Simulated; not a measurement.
Computed results, one entry a study.

```
Honeycomb PN bilayer (like faces together) in a perpendicular field
1.0
     2.70965    0.00000    0.00000
    -1.35483    2.34663    0.00000
     0.00000    0.00000   23.54830
N P
2 2
Direct
  0.66667 0.33333 0.38219
  0.00000 0.00000 0.61781
  0.33333 0.66667 0.41812
  0.66667 0.33333 0.58189
# method: plane-wave DFT, r2SCAN-D4, built-in PAW (and 9 further levels or steps)
# program: unnamed code
# settings of one run: cutoff 500 eV, 18×18×1 k-mesh, smearing width 0.05 eV, 2 layers, stack honeycomb PN bilayer (like faces together), PAW set soft 2
# cost: 16 runs, 7.9 min in all on 2 threads of Arm Neoverse V1, shared host (the runs of this entry)
# notes: The program’s warnings: xc potential rough in thin density. Across the functionals the thickness runs from 5.74 to 5.96 Å; those runs use a coarser k-mesh, so they are to be compared with each other. Semilocal functionals give gaps that are too small, and excitons are not included.
# gap without field: 1.69 eV
# ionisation energy, upper face: 7.17 eV
# electron affinity, upper face: 5.48 eV
# equivalent conductor thickness, atoms held: 5.81 Å
# equivalent conductor thickness, LDA: 5.96 Å
# equivalent conductor thickness, PBE: 5.91 Å
# equivalent conductor thickness, r2SCAN: 5.81 Å
# equivalent conductor thickness, HSE06: 5.74 Å
```

[Logs are printed without paths, hosts, clocks, repeated set-up lines and the standing remarks that a program may print on its own settings, such as how far it seeks lower states.]

[Hosts, paths, dates, database ids (printed as entryN), source tags and the programs' standing remarks are cut or masked in the printed files.]

[Maps of the electrostatic potential energy from the program leave out the sawtooth potential of an applied field or a dipole correction, so their vacuum need not be flat; planar profiles and work functions include it.]
